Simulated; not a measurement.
# 3-layer honeycomb GeSe (AB) in a perpendicular field

What dipole does a perpendicular field induce in the 3-layer honeycomb GeSe (AB), and does the gap follow? A positive field points along +c.

Method: plane-wave DFT, PBE-D3(BJ), built-in PAW (set soft_1); PAW set soft_1, in the first sound run; inputs show where later runs differ.

### 1. Starting point

The cell holds 6 atoms: 3 Se and 3 Ge. Its edges and angles: a = 3.670 Å, b = 3.670 Å, c = 51.850 Å, α = 90.0°, β = 90.0°, γ = 120.0°. Regions: layer 1: honeycomb GeSe, 2 atoms (1 Se and 1 Ge); layer 2: honeycomb GeSe, 2 atoms (1 Se and 1 Ge); layer 3: honeycomb GeSe, 2 atoms (1 Se and 1 Ge). Vacuum lies along c.

### 2. Relaxing the slab

The starting cell is a guess, so the in-plane lattice and the atoms are relaxed first, with the slab cut off from its images along the normal.

The input, input.yaml:

```yaml
crystal:
  lattice:
    - [3.67, 0.0, 0.0]
    - [-1.835, 3.1783132319, 0.0]
    - [0.0, 0.0, 51.8499999984]
  atoms:
    - { symbol: Se, position: [0.6666666667, 0.3333333333, 0.3992285439] }
    - { symbol: Ge, position: [0.3333333333, 0.6666666667, 0.4271938284] }
    - { symbol: Se, position: [0.0, 0.0, 0.4860173578] }
    - { symbol: Ge, position: [0.6666666667, 0.3333333333, 0.5139826422] }
    - { symbol: Se, position: [0.6666666667, 0.3333333333, 0.5728061716] }
    - { symbol: Ge, position: [0.3333333333, 0.6666666667, 0.6007714561] }
  periodic: [true, true, false]
kpoints:
  mp_grid: { grid: [12, 12, 1] }
hamiltonian:
  xc: pbe
  dispersion: d3bj
  pseudopotentials: { kind: paw, paw: { folder: soft_1 } }
scf:
  occupations: { method: fermi_dirac, width: 0.05 }
  convergence: { dr2_threshold: 1.0e-09 }
relax:
  f_tol: 0.004
  max_steps: 90
  cell: {}
output:
  write_potential: true
  write_density: true
  volumetric_format: npy
```

Started as:

```sh
dft run input.yaml --threads 4 --pin off --max-ram 6144MiB --backend cpu --events-out ev --progress --plain --runs-dir out
```

Numbers of over 12 decimals in the logs are rounded to 6 here.

What it wrote:

```text
Warning: relax.cell: scf.convergence.dr2_threshold = 1e-9 eV is looser than the 1.43471165325e-10 eV advised for a relaxation that steers and ends on the stress (1e-10 eV for each atom of the cell: 6, times the square of relax.cell.stress_2d_tol = 0.05 N/m over 20.4 Å (the atoms' height at the walk's start and 5 Å past either face), 2.445e-2 GPa, over a crystal's default 0.05). What an SCF threshold leaves in a stress goes as its square root, and in the free energy as the threshold itself, and one threshold admits the most on a small cell: [figures from the program's tests cut] Set scf.convergence.dr2_threshold to 1.43471165325e-10 eV or tighter. [rest of the remark cut]
Engine: dft, aarch64-unknown-linux-gnu
Pseudopotentials: kind: paw
Pseudopotential: Se, paw, valence charge 16, recommended cutoff 420 eV (normal), soft_1/Se.paw
Pseudopotential: Ge, paw, valence charge 14, recommended cutoff 420 eV (normal), soft_1/Ge.paw
Functional definition: PBE
  parameter kappa = 0.804
  parameter beta = 0.066725
  exchange = pbe_x(kappa = kappa, mu = beta*pi^2/3)
  correlation = pbe_c(beta = beta)
Crystal: 6 atoms, lattice volume = 604.800 Å³
Basis set: ecut = 420 eV, 11777 PW (Γ), exchange–correlation on 50×50×720 points (8 copies of the dense FFT grid, shifted against one another)
Bands: 54, of which v1, the nominal top of the filled ones, is band 45 counted from 1 (44 counted from 0)
Symmetry: 6 space group operations
Space group: P3m1 (ITA 156), of the structure as read, at distance tolerance 8.5e-5 Å
k-points: 19 of 144 (time reversal used)
Non-local potential: Se, projectors of the file, l = 0: 2, l = 1: 2, l = 2: 3, l = 3: 1
Non-local potential: Ge, projectors of the file, l = 0: 2, l = 1: 2, l = 2: 3, l = 3: 1
PAW form: soft (Blöchl's): semilocal exchange-correlation on the pseudo side does not see the compensation charge
PAW one-centre angular grid: Se, 590 points (default); XC on 64 Gauss nodes
PAW one-centre angular grid: Ge, 590 points (default); XC on 64 Gauss nodes
Initial density: superposition of atomic densities (neutral atoms: chi_scale 0, normalization atom)
Initial wavefunctions: pseudopotential atomic-orbital guess
Functional: x = pbe(κ = 0.804, μ = 0.219515), c = pbe(β = 0.066725)
iter 1 solved again at ethr=2.86e-3 eV; its pass at ethr=3.10e-3 eV (dr2=2.58e0 eV) is discarded
SCF iter   1: F=—  HF=-29295.060920 eV  |F-HF|=—  |Δ(HF+E_count)|=         —  Δρ=1.30e-2  dr2=2.63e0  ethr=2.86e-3  ⟨swp⟩=1.3  Hψ=6166  notcnv=0
preconditioner: auto → Resta (q_TF=auto, 1.986 Å⁻¹)  ε∞=1.8  [insulator: Δε(μ)=0.745 eV  Ē_g=9.076 eV  σ=0.050 eV  W_gap=1.00  n_scr=50 (ndim 8)  ℏωp=8.3 eV  f_vac=0.723  D(μ)=0.00/eV (n_scr^D=0)  ε∞_Penn≈1.8  vacuum switching on, ρ_ref=6.0e-3 e/Å³]
SCF iter   2: F=—  HF=-29298.522787 eV  |F-HF|=—  |Δ(HF+E_count)|=    3.46e0  Δρ=2.37e-2  dr2=3.29e2  ethr=2.86e-3  ⟨swp⟩=5.3  Hψ=2960  notcnv=0  defer=41  recentre
preconditioner: auto → LDOS  [metal: Δε(μ)=0.100 eV  Ē_g=7.891 eV  σ=0.050 eV  W_gap=0.45  n_scr=50 (ndim 8)  ℏωp=8.0 eV  f_vac=0.725  D(μ)=2.12/eV (n_scr^D=12)  β→1.0]
SCF iter   3: F=—  HF=-29294.984628 eV  |F-HF|=—  |Δ(HF+E_count)|=    3.54e0  Δρ=1.17e-2  dr2=2.12e0  ethr=2.86e-3  ⟨swp⟩=5.4  Hψ=1930  notcnv=0  defer=22
SCF iter   4: F=—  HF=-29294.915609 eV  |F-HF|=—  |Δ(HF+E_count)|=   6.90e-2  Δρ=1.07e-2  dr2=1.55e0  ethr=2.36e-3  ⟨swp⟩=2.0  Hψ=1450  notcnv=0  defer=26
SCF iter   5: F=—  HF=-29294.791813 eV  |F-HF|=—  |Δ(HF+E_count)|=   1.24e-1  Δρ=7.47e-3  dr2=5.60e-1  ethr=1.72e-3  ⟨swp⟩=3.1  Hψ=1704  notcnv=0  defer=33
SCF iter   6: F=—  HF=-29294.844289 eV  |F-HF|=—  |Δ(HF+E_count)|=   5.25e-2  Δρ=3.51e-3  dr2=6.09e0  ethr=6.22e-4  ⟨swp⟩=4.3  Hψ=1891  notcnv=0  defer=48  recentre
SCF iter   7: F=—  HF=-29294.748649 eV  |F-HF|=—  |Δ(HF+E_count)|=   9.56e-2  Δρ=1.38e-3  dr2=7.36e-1  ethr=6.22e-4  ⟨swp⟩=2.2  Hψ=1339  notcnv=0  defer=46
SCF iter   8: F=—  HF=-29294.740372 eV  |F-HF|=—  |Δ(HF+E_count)|=   8.28e-3  Δρ=1.04e-3  dr2=4.68e-1  ethr=6.22e-4  ⟨swp⟩=1.8  Hψ=1061  notcnv=0  defer=46
SCF iter   9: F=—  HF=-29294.723167 eV  |F-HF|=—  |Δ(HF+E_count)|=   1.72e-2  Δρ=3.76e-4  dr2=6.37e-2  ethr=5.19e-4  ⟨swp⟩=2.8  Hψ=1245  notcnv=0  defer=47
SCF iter  10: F=—  HF=-29294.720246 eV  |F-HF|=—  |Δ(HF+E_count)|=   2.92e-3  Δρ=2.49e-4  dr2=2.53e-2  ethr=7.08e-5  ⟨swp⟩=2.3  Hψ=1503  notcnv=0  defer=45
SCF iter  11: F=—  HF=-29294.719201 eV  |F-HF|=—  |Δ(HF+E_count)|=   1.05e-3  Δρ=1.61e-4  dr2=1.11e-2  ethr=2.81e-5  ⟨swp⟩=1.4  Hψ=1027  notcnv=0  defer=45
SCF iter  12: F=—  HF=-29294.718787 eV  |F-HF|=—  |Δ(HF+E_count)|=   4.13e-4  Δρ=1.19e-4  dr2=5.58e-3  ethr=1.23e-5  ⟨swp⟩=1.8  Hψ=1083  notcnv=0  defer=45
SCF iter  13: F=—  HF=-29294.718524 eV  |F-HF|=—  |Δ(HF+E_count)|=   2.64e-4  Δρ=6.70e-5  dr2=2.07e-3  ethr=6.20e-6  ⟨swp⟩=1.7  Hψ=1069  notcnv=0  defer=45
SCF iter  14: F=—  HF=-29294.718363 eV  |F-HF|=—  |Δ(HF+E_count)|=   1.61e-4  Δρ=2.73e-5  dr2=3.70e-5  ethr=2.30e-6  ⟨swp⟩=2.1  Hψ=1191  notcnv=0  defer=45
SCF iter  15: F=—  HF=-29294.718377 eV  |F-HF|=—  |Δ(HF+E_count)|=   1.42e-5  Δρ=9.79e-6  dr2=6.00e-6  ethr=4.11e-8  ⟨swp⟩=3.0  Hψ=1423  notcnv=0  defer=45
SCF iter  16: F=—  HF=-29294.718390 eV  |F-HF|=—  |Δ(HF+E_count)|=   1.34e-5  Δρ=3.80e-6  dr2=2.06e-7  ethr=6.67e-9  ⟨swp⟩=2.3  Hψ=1289  notcnv=0  defer=45
SCF iter  17: F=—  HF=-29294.718390 eV  |F-HF|=—  |Δ(HF+E_count)|=   1.65e-7  Δρ=1.23e-6  dr2=2.87e-8  ethr=2.29e-10  ⟨swp⟩=2.9  Hψ=1490  notcnv=0  defer=45
SCF iter  18: F=—  HF=-29294.718390 eV  |F-HF|=—  |Δ(HF+E_count)|=   2.26e-8  Δρ=2.98e-7  dr2=1.04e-9  ethr=3.19e-11  ⟨swp⟩=2.7  Hψ=1399  notcnv=0  defer=45
SCF iter  19: F=-29294.718390 eV  HF=-29294.718390 eV  |F-HF|=1.67e-10  |Δ(HF+E_count)|=   3.99e-9  Δρ=1.03e-7  dr2=5.12e-10  ethr=1.11e-12  ⟨swp⟩=9.8  Hψ=6026  notcnv=0
SCF 1 converged in 19 iterations: F = -29294.718390 eV  dr2 = 5.12e-10
  greatest PAW one-centre occupation: 1.000 electrons in one spin orbital (limit 2), on the Se atom at site 2 (counted from 0), in its partial waves of l = 2
relax step   1: F+E_penalty+E_count = -29294.71839037 eV  Δ(F+E_penalty+E_count) = +0.000e0 eV  max|allowed force component| = 6.182e-1 eV/Å  Δτ_max = 0.0000 Å  P = -0.038 N/m  Ω = 604.800 Å³  fix = [c, alpha, beta]  reactions: c -0.000 N/m  (19 SCF iters, accepted)
Crystal: 6 atoms, lattice volume = 607.124 Å³
Basis set: ecut = 420 eV, 11873 PW (Γ), exchange–correlation on 50×50×720 points (8 copies of the dense FFT grid, shifted against one another)
Initial density: handed on by an earlier stage of this run
Initial wavefunctions: those handed on with the density
[...]
SCF iter   8: F=—  HF=-29294.855015 eV  |F-HF|=—  |Δ(HF+E_count)|=   1.02e-8  Δρ=1.28e-6  dr2=5.80e-8  ethr=3.15e-10  ⟨swp⟩=2.6  Hψ=1427  notcnv=0
SCF iter   9: F=—  HF=-29294.855015 eV  |F-HF|=—  |Δ(HF+E_count)|=   4.01e-9  Δρ=3.76e-7  dr2=1.01e-8  ethr=6.44e-11  ⟨swp⟩=2.7  Hψ=1449  notcnv=0
SCF iter  10: F=-29294.855015 eV  HF=-29294.855015 eV  |F-HF|=2.98e-10  |Δ(HF+E_count)|=  1.89e-10  Δρ=2.21e-7  dr2=4.44e-10  ethr=1.11e-12  ⟨swp⟩=8.1  Hψ=6594  notcnv=0
SCF 3 converged in 10 iterations: F = -29294.855015 eV  dr2 = 4.44e-10
relax step   3: F+E_penalty+E_count = -29294.85501459 eV  Δ(F+E_penalty+E_count) = -1.001e-2 eV  max|allowed force component| = 2.992e-1 eV/Å  Δτ_max = 0.0456 Å  P = +0.175 N/m  Ω = 606.896 Å³  energy of the carried Pulay correction = -6.382e-5 eV  fix = [c, alpha, beta]  reactions: c +0.000 N/m  (10 SCF iters, accepted)
[...]
relax step   4: F+E_penalty+E_count = -29294.86112420 eV  Δ(F+E_penalty+E_count) = -6.110e-3 eV  max|allowed force component| = 3.476e-1 eV/Å  Δτ_max = 0.1525 Å  P = -0.537 N/m  Ω = 604.813 Å³  energy of the carried Pulay correction = -4.207e-7 eV  fix = [c, alpha, beta]  reactions: c -0.000 N/m  (12 SCF iters, accepted)
[...]
relax step   5: F+E_penalty+E_count = -29294.86955842 eV  Δ(F+E_penalty+E_count) = -8.434e-3 eV  max|allowed force component| = 7.243e-3 eV/Å  Δτ_max = 0.0262 Å  P = -0.182 N/m  Ω = 605.602 Å³  energy of the carried Pulay correction = -2.446e-5 eV  fix = [c, alpha, beta]  reactions: c -0.000 N/m  (11 SCF iters, accepted)
[...]
relax step   6: F+E_penalty+E_count = -29294.86973255 eV  Δ(F+E_penalty+E_count) = -1.741e-4 eV  max|allowed force component| = 7.061e-3 eV/Å  Δτ_max = 0.0068 Å  P = -0.164 N/m  Ω = 604.940 Å³  energy of the carried Pulay correction = -4.282e-6 eV  fix = [c, alpha, beta]  reactions: c -0.000 N/m  (9 SCF iters, accepted)
[...]
relax step   7: F+E_penalty+E_count = -29294.86996482 eV  Δ(F+E_penalty+E_count) = -2.323e-4 eV  max|allowed force component| = 1.493e-2 eV/Å  Δτ_max = 0.0154 Å  P = -0.064 N/m  Ω = 603.350 Å³  energy of the carried Pulay correction = +4.426e-5 eV  fix = [c, alpha, beta]  reactions: c -0.000 N/m  (9 SCF iters, accepted)
[...]
relax step   8: F+E_penalty+E_count = -29294.87003019 eV  Δ(F+E_penalty+E_count) = -6.537e-5 eV  max|allowed force component| = 9.138e-4 eV/Å  Δτ_max = 0.0072 Å  P = -0.003 N/m  Ω = 602.811 Å³  energy of the carried Pulay correction = +6.072e-5 eV  fix = [c, alpha, beta]  reactions: c -0.000 N/m  (8 SCF iters, accepted)
[...]
relax step   9: F+E_penalty+E_count = -29294.87004371 eV  Δ(F+E_penalty+E_count) = -1.352e-5 eV  max|allowed force component| = 2.354e-3 eV/Å  Δτ_max = 0.0067 Å  P = -0.001 N/m  Ω = 602.575 Å³  energy of the carried Pulay correction = +6.795e-5 eV  fix = [c, alpha, beta]  reactions: c -0.000 N/m  (9 SCF iters, accepted)
Initial wavefunctions: pseudopotential atomic-orbital guess (no wavefunctions were taken with the density)
iter 1 solved again at ethr=3.12e-7 eV; its pass at ethr=3.10e-3 eV (dr2=2.81e-4 eV) is discarded
SCF iter   1: F=—  HF=-29294.869961 eV  |F-HF|=—  |Δ(HF+E_count)|=         —  Δρ=2.06e-6  dr2=1.25e-8  ethr=3.12e-7  ⟨swp⟩=5.1  Hψ=8092  notcnv=0
eigensolver tolerance schedule: the retry pair's looser diagonalisation over-reported the residual by 22389.52 of it (diagonalisation noise at an unbounded share of the residual, at the tolerance the schedule requests for it); recorded, not acted on — ethr = c·dr2/N_el stays at c = 1.0e-1
SCF iter   2: F=—  HF=-29294.869980 eV  |F-HF|=—  |Δ(HF+E_count)|=   1.82e-5  Δρ=1.52e-6  dr2=4.03e-8  ethr=1.39e-11  ⟨swp⟩=5.9  Hψ=3624  notcnv=0
SCF iter   3: F=—  HF=-29294.869980 eV  |F-HF|=—  |Δ(HF+E_count)|=   6.78e-9  Δρ=5.92e-7  dr2=1.21e-8  ethr=1.39e-11  ⟨swp⟩=2.4  Hψ=1913  notcnv=0
SCF iter   4: F=-29294.869980 eV  HF=-29294.869980 eV  |F-HF|=2.47e-10  |Δ(HF+E_count)|=  7.31e-10  Δρ=2.18e-7  dr2=3.91e-10  ethr=1.11e-12  ⟨swp⟩=14.3  Hψ=7882  notcnv=0
SCF 10 converged in 4 iterations: F = -29294.869980 eV  dr2 = 3.91e-10
relax step  10: F+E_penalty+E_count = -29294.86997969 eV  Δ(F+E_penalty+E_count) = +6.402e-5 eV  max|allowed force component| = 2.372e-3 eV/Å  Δτ_max = 0.0000 Å  P = -0.001 N/m  Ω = 602.575 Å³  fix = [c, alpha, beta]  reactions: c -0.000 N/m  stress off target by 5.65e-4 N/m on what of the cell is left free  SCF on the basis re-selected at this cell (its energy is not comparable with the rows above)  (4 SCF iters)
basis re-selected at this cell: Δ(F+E_penalty+E_count) = +6.402e-5 eV, ΔP = +0.000 N/m vs the last step (what re-selecting the basis moved, of the pressure what is left beyond the Pulay correction that the steps carried, after the strain that the cell walked since its last selection, with what the two solves' SCF thresholds leave and, on support functions, any second-order correction that the steps lacked; it is no m [...]
SCF converged after 4 iterations
Free energy (F): -29294.869980 eV
Harris-Foulkes:  -29294.869980 eV  (|F-HF|=2.47e-10)
Internal energy: -29294.869114 eV  (E = F + TS)
E sigma→0 (E₀):  -29294.869547 eV
Entropy (-TS):   -0.000866 eV (-0.144 meV/atom)
Fermi energy:    -4.331460 eV
--- Per-component energies (eV) ---
  E_band       = -2779.975458
  E_kinetic    = 604.104990
  E_local      = -547357.495810  (includes V_loc(G=0)·N_el)
  E_nonlocal   = -423.148489
  E_hartree    = 273134.949877
  E_xc         = -469.976553
  E_vxc        = -464.811338  (∫ρ·V_xc dr)
  E_paw        = -12413.064956  (= ΣΔE_a)
  E_vpaw       = -1408.519898  (= ΣTr[D̂ρ^β])
  E_aug_tail   = -0.001092  (compensation charges beyond the density's cutoff)
  E_ewald      = 257631.353534
  E_disp       = -1.590616  (pairwise vdW)
  E_smearing   = -0.000866  (= −TS)
  E_closure    = 0.000000  (closes the sum)
  Σ components = -29294.869980   (vs F -29294.869980, Δ=0.00e0)
--- Forces (eV/Å), atoms counted from 1 ---
  atom   1  Se     0.00000000    -0.00000000    -0.00191347
  atom   2  Ge     0.00000000    -0.00000000     0.00237140
  atom   3  Se     0.00000000    -0.00000000    -0.00000394
  atom   4  Ge     0.00000000    -0.00000000    -0.00082998
  atom   5  Se     0.00000000    -0.00000000    -0.00077958
  atom   6  Ge     0.00000000    -0.00000000     0.00115288
  max |Σ_I F_I| component: 2.69e-6 eV/Å
--- 2D stress c σ (N/m, compression-positive) ---
       -0.000565      -0.000000       0.000000
       -0.000000      -0.000565       0.000000
        0.000000       0.000000      -0.000000
  P = ½ c Tr σ = -0.0006 N/m
--- Band table (eV; the first three rows and the last of 19) ---
  k-point 0: bands = [... 41 lower, -6.0528, -5.4448, -5.4448, -4.7113, -3.8133, -3.1734, -2.1139, -1.7045, ... 5 higher]
  k-point 1: bands = [... 41 lower, -6.1301, -5.9900, -5.5773, -4.5660, -3.3727, -2.8015, -1.9680, -1.8685, ... 5 higher]
  k-point 2: bands = [... 41 lower, -6.5144, -5.9241, -5.8978, -4.6739, -3.3399, -2.8555, -2.1052, -1.7269, ... 5 higher]
  k-point 18: bands = [... 41 lower, -7.4950, -7.2474, -6.7510, -6.3833, -3.8159, -3.3330, -2.8659, -1.9655, ... 5 higher]
  the weakly bound empty levels are not read free of the cell's end (no_gap_told)
--- Relaxed structure (9 steps of the walk, 9 accepted, 1 SCFs on fresh bases) ---
  F+E_penalty+E_count = -29294.86997969 eV   max|allowed force component| = 2.372e-3 eV/Å   (the final SCF, on the basis selected at the relaxed cell)
  cell:  # Å, volume = 602.5752 Å³
    - [3.663245, -4.999917115693855e-19, 0]
    - [-1.831622, 3.172463, 0]
    - [0, 0, 51.8499999984]
  atoms:
    - { symbol: Se, position: [0.666667, 0.333333, 0.398212] }
    - { symbol: Ge, position: [0.333333, 0.666667, 0.425845] }
    - { symbol: Se, position: [-1.3764270946657922e-17, -1.850371707681668e-17, 0.480502] }
    - { symbol: Ge, position: [0.666667, 0.333333, 0.508310] }
    - { symbol: Se, position: [0.666667, 0.333333, 0.579614] }
    - { symbol: Ge, position: [0.333333, 0.666667, 0.607517] }
```

The job ended after 2.9 min (4 threads of Arm Neoverse V1, shared host; peak memory 1.2 GiB).

Step by step:

```tsv
step	energy less that of the first step (eV)	largest force component (eV/Å)	volume (Å³)
1	0.0000	0.6182	604.80
2	-0.1266	0.3044	607.12
3	-0.1366	0.2992	606.90
4	-0.1427	0.3476	604.81
5	-0.1512	0.0072	605.60
6	-0.1513	0.0071	604.94
7	-0.1516	0.0149	603.35
8	-0.1516	0.0009	602.81
9	-0.1517	0.0024	602.58
10*	-0.1516	0.0024	602.58
```

Relaxation steps marked * repeat the geometry before them on a plane-wave basis chosen anew for their cell, so energy and pressure can jump there.

Forces are held to the 6 operations that the run works with; a distortion that breaks them can't arise in this run.

```tsv
cell as run	before	after	change
a (Å)	3.670	3.663	-0.2 %
b (Å)	3.670	3.663	-0.2 %
```

The atoms that moved most (Å, along periodic axes as changes of fractional coordinates times the final cell, across vacuum about the mean position):

```tsv
atom	dx	dy	dz	length
Se5	0.000	0.000	0.353	0.353
Ge6	0.000	0.000	0.350	0.350
Ge4	0.000	0.000	-0.294	0.294
Se3	0.000	0.000	-0.286	0.286
Ge2	0.000	0.000	-0.070	0.070
Se1	0.000	0.000	-0.053	0.053
```

Final coordinates:

```xyz
6
Lattice="3.6632 0.0000 0.0000 -1.8316 3.1725 0.0000 0.0000 0.0000 51.8500" Properties=species:S:1:pos:R:3
Se    1.8316    1.0575   20.6473
Ge    0.0000    2.1150   22.0800
Se    0.0000    0.0000   24.9140
Ge    1.8316    1.0575   26.3559
Se    1.8316    1.0575   30.0530
Ge    0.0000    2.1150   31.4997
```

This step gave:

```
energy at zero smearing : -29294.8695 eV
```

The lattice constant a goes from 3.670 to 3.663 Å.

(Part 1 of 3 ends here.)

[Logs are printed without paths, hosts, clocks, repeated set-up lines and the standing remarks that a program may print on its own settings, such as how far it seeks lower states.]

[Hosts, paths, dates, database ids (printed as entryN), source tags and the programs' standing remarks are cut or masked in the printed files.]

[Maps of the electrostatic potential energy from the program leave out the sawtooth potential of an applied field or a dipole correction, so their vacuum need not be flat; planar profiles and work functions include it.]
